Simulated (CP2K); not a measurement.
# Core excitations of 3-methylthiophene, part 2 of 2

Aim: the absorption lines of gas-phase 3-methylthiophene (S L₂,₃ edge), atom by atom, and how they depend on functional, basis and the core-level correction.

CP2K 2026.2; core excitations of 3-methylthiophene by linear-response TDDFT with core-valence separation.

So far. Step 2 (Geometry): The optimisation converged. Bond lengths (Å): C1–C2 1.503, C2–C3 1.430, C2–C6 1.379, C3–C4 1.375, C4–S5 1.718, S5–C6 1.720, C–H 1.086 to 1.100. Step 4 (GW2X correction, S L₂,₃ edge): The lowest line over the strength cut lies at 167.39 eV, against 164.41 eV (PBEh(45%), aug-cc-pVDZ).

**5. Another functional, S L₂,₃ edge**

Level of this step: core excitations by linear-response TDDFT with core-valence separation, all-electron GAPW, PBE, spin-orbit coupling (CP2K).

Changed: functional from PBEh(45%) to PBE.

run.inp reads:

```
&GLOBAL
  PROJECT mol
  RUN_TYPE ENERGY
  PRINT_LEVEL LOW
  PREFERRED_DIAG_LIBRARY SCALAPACK
&END GLOBAL
&FORCE_EVAL
  &DFT
    BASIS_SET_FILE_NAME EMSL_BASIS_SETS
    POTENTIAL_FILE_NAME POTENTIAL
    AUTO_BASIS RI_XAS MEDIUM
    CHARGE 0
    &MGRID
      CUTOFF 300
      REL_CUTOFF 50
      NGRIDS 5
    &END MGRID
    &QS
      METHOD GAPW
    &END QS
    &POISSON
      PERIODIC NONE
      PSOLVER WAVELET
    &END POISSON
    &SCF
      SCF_GUESS ATOMIC
      EPS_SCF 1.0E-07
      MAX_SCF 60
    &END SCF
    &RELATIVISTIC
      METHOD ZORA
      ZORA_TYPE MP
      TRANSFORMATION ATOM
    &END RELATIVISTIC
    &XC
      &XC_FUNCTIONAL
        &PBE
        &END PBE
      &END XC_FUNCTIONAL
    &END XC
    &XAS_TDP
      &DONOR_STATES
        DEFINE_EXCITED BY_INDEX
        ATOM_LIST 5
        STATE_TYPES 2p
        N_SEARCH 10
        LOCALIZE
      &END DONOR_STATES
      TAMM_DANCOFF T
      N_EXCITED 16
      EXCITATIONS RCS_SINGLET
      EXCITATIONS RCS_TRIPLET
      SOC
      GRID S 150 200
      &KERNEL
        RI_REGION 3
        &XC_FUNCTIONAL
          &PBE
          &END PBE
        &END XC_FUNCTIONAL
      &END KERNEL
    &END XAS_TDP
    &LOCALIZE
    &END LOCALIZE
  &END DFT
  &SUBSYS
    &CELL
      ABC 14 14 14
      PERIODIC NONE
    &END CELL
    &TOPOLOGY
      &CENTER_COORDINATES
      &END CENTER_COORDINATES
    &END TOPOLOGY
    &COORD
      C    -1.729387   -0.220928    0.070105
      C    -0.262761    0.101917   -0.000817
      C     0.777531   -0.877836    0.058592
      C     2.038086   -0.335079   -0.027960
      S     1.974177    1.374771   -0.182114
      C     0.255099    1.373900   -0.130771
      H    -2.342195    0.683314   -0.029536
      H    -2.022299   -0.916794   -0.729516
      H    -1.987123   -0.699479    1.026325
      H     0.595076   -1.946646    0.159582
      H     2.995361   -0.846878   -0.012763
      H    -0.291564    2.309738   -0.201127
    &END COORD
    &KIND C
      BASIS_SET aug-cc-pVDZ
      POTENTIAL ALL
    &END KIND
    &KIND S
      BASIS_SET aug-cc-pVDZ
      POTENTIAL ALL
    &END KIND
    &KIND H
      BASIS_SET aug-cc-pVDZ
      POTENTIAL ALL
    &END KIND
  &END SUBSYS
&END FORCE_EVAL
```

Started as:

```console
OMP_NUM_THREADS=2 cp2k.psmp -i run.inp -o run.out
```

Numbers of over 12 decimals in the logs are rounded to 6 here.

What it wrote:

```text
 [... SCF ...]
 Total energy:                                              -593.561089
 [...]
  # Start of calculations for donor state of type 2p for atom   5 of kind S
    The following localized MO(s) have been associated with the donor state(s)
    based on the overlap with the components of a minimal STO basis:
                                             Spin   MO index     overlap(sum)
                                                1          8          1.49534
[...]
1        10      1.000
    Calculations done:
    First singlet XAS excitation energy (eV):                155.224454
    First triplet XAS excitation energy (eV):                155.027304
    First SOC XAS excitation energy (eV):                    154.699050
  !===========================================================================!
  !     End of TDDFPT driven X-rays absorption spectroscopy calculations      !
  !===========================================================================!
 ENERGY| Total FORCE_EVAL ( QS ) energy [hartree]           -593.561089
```

The job ended after 69 s (2 threads of Arm Neoverse V2, shared host; peak memory 1.5 GiB; 1.7 min of CPU time).

The lowest line over the strength cut lies at 155.85 eV, against 164.41 eV (PBEh(45%), aug-cc-pVDZ).

**6. Another basis, S L₂,₃ edge**

Changed: basis from aug-cc-pVDZ to pc-1.

run.inp reads:

```
&GLOBAL
  PROJECT mol
  RUN_TYPE ENERGY
  PRINT_LEVEL LOW
  PREFERRED_DIAG_LIBRARY SCALAPACK
&END GLOBAL
&FORCE_EVAL
  &DFT
    BASIS_SET_FILE_NAME EMSL_BASIS_SETS
    POTENTIAL_FILE_NAME POTENTIAL
    AUTO_BASIS RI_XAS MEDIUM
    CHARGE 0
    &MGRID
      CUTOFF 300
      REL_CUTOFF 50
      NGRIDS 5
    &END MGRID
    &QS
      METHOD GAPW
    &END QS
    &POISSON
      PERIODIC NONE
      PSOLVER WAVELET
    &END POISSON
    &SCF
      SCF_GUESS ATOMIC
      EPS_SCF 1.0E-07
      MAX_SCF 60
    &END SCF
    &RELATIVISTIC
      METHOD ZORA
      ZORA_TYPE MP
      TRANSFORMATION ATOM
    &END RELATIVISTIC
    &XC
      &XC_FUNCTIONAL
        &HYB_GGA_XC_PBEH
          _BETA 0.45
        &END HYB_GGA_XC_PBEH
      &END XC_FUNCTIONAL
      &HF
        FRACTION 0.45
        &MEMORY
          MAX_MEMORY 4800
        &END MEMORY
      &END HF
    &END XC
    &XAS_TDP
      &DONOR_STATES
        DEFINE_EXCITED BY_INDEX
        ATOM_LIST 5
        STATE_TYPES 2p
        N_SEARCH 10
        LOCALIZE
      &END DONOR_STATES
      TAMM_DANCOFF T
      N_EXCITED 16
      EXCITATIONS RCS_SINGLET
      EXCITATIONS RCS_TRIPLET
      SOC
      GRID S 150 200
      &KERNEL
        RI_REGION 3
        &XC_FUNCTIONAL
          &HYB_GGA_XC_PBEH
            _BETA 0.45
          &END HYB_GGA_XC_PBEH
        &END XC_FUNCTIONAL
        &EXACT_EXCHANGE
          FRACTION 0.45
        &END EXACT_EXCHANGE
      &END KERNEL
    &END XAS_TDP
    &LOCALIZE
    &END LOCALIZE
  &END DFT
  &SUBSYS
    &CELL
      ABC 14 14 14
      PERIODIC NONE
    &END CELL
    &TOPOLOGY
      &CENTER_COORDINATES
      &END CENTER_COORDINATES
    &END TOPOLOGY
    &COORD
      C    -1.729387   -0.220928    0.070105
      C    -0.262761    0.101917   -0.000817
      C     0.777531   -0.877836    0.058592
      C     2.038086   -0.335079   -0.027960
      S     1.974177    1.374771   -0.182114
      C     0.255099    1.373900   -0.130771
      H    -2.342195    0.683314   -0.029536
      H    -2.022299   -0.916794   -0.729516
      H    -1.987123   -0.699479    1.026325
      H     0.595076   -1.946646    0.159582
      H     2.995361   -0.846878   -0.012763
      H    -0.291564    2.309738   -0.201127
    &END COORD
    &KIND C
      BASIS_SET pc-1
      POTENTIAL ALL
    &END KIND
    &KIND S
      BASIS_SET pc-1
      POTENTIAL ALL
    &END KIND
    &KIND H
      BASIS_SET pc-1
      POTENTIAL ALL
    &END KIND
  &END SUBSYS
&END FORCE_EVAL
```

What it wrote:

```text
 [... SCF ...]
 Total energy:                                              -593.609342
 [...]
  # Start of calculations for donor state of type 2p for atom   5 of kind S
    The following localized MO(s) have been associated with the donor state(s)
    based on the overlap with the components of a minimal STO basis:
                                             Spin   MO index     overlap(sum)
                                                1          8          1.48909
[...]
1        10      1.000
    Calculations done:
    First singlet XAS excitation energy (eV):                164.267092
    First triplet XAS excitation energy (eV):                163.932783
    First SOC XAS excitation energy (eV):                    163.631985
  !===========================================================================!
  !     End of TDDFPT driven X-rays absorption spectroscopy calculations      !
  !===========================================================================!
 ENERGY| Total FORCE_EVAL ( QS ) energy [hartree]           -593.609342
```

Wall time 52 s (2 threads); peak memory 1.6 GiB; 78 s of CPU time.

The lowest line over the strength cut lies at 163.82 eV, against 164.41 eV (PBEh(45%), aug-cc-pVDZ).

```
              atom  energy (eV)  states  strength, one atom
S5 (bonded to 2 C)       163.82       1              0.0007
                         163.91       1              0.0004
                         163.93       1              0.0021
                         164.28       1              0.0024
```

**7. The S L₂,₃ edge level by level**

```
           level  exact exchange (%)  S5 (eV)
             PBE                   0    156.9
       PBEh(45%)                  45    164.6
PBEh(45%) + GW2X                  45    167.6
```

First maxima of the broadened partial spectra.

**8. Summary of results**

* S L₂,₃ edge, leading lines, PBEh(45%) + GW2X: S5 167.55 eV

**Reading.** Lines are vertical, at one geometry, with no vibrational structure. GW2X ionisation energies and lines can be off by 1 to 2 eV either way, and a good line position may hide errors that cancel. Rydberg lines, and the discretised continuum above threshold, depend on the basis and the box.

[Banner, clock and machine lines of the logs are left out without a mark of their own.]

[Logs are printed without paths, hosts, clocks, repeated set-up lines and the standing remarks that a program may print on its own settings, such as how far it seeks lower states.]

[Hosts, paths, dates, database ids (printed as entryN), source tags and the programs' standing remarks are cut or masked in the printed files.]
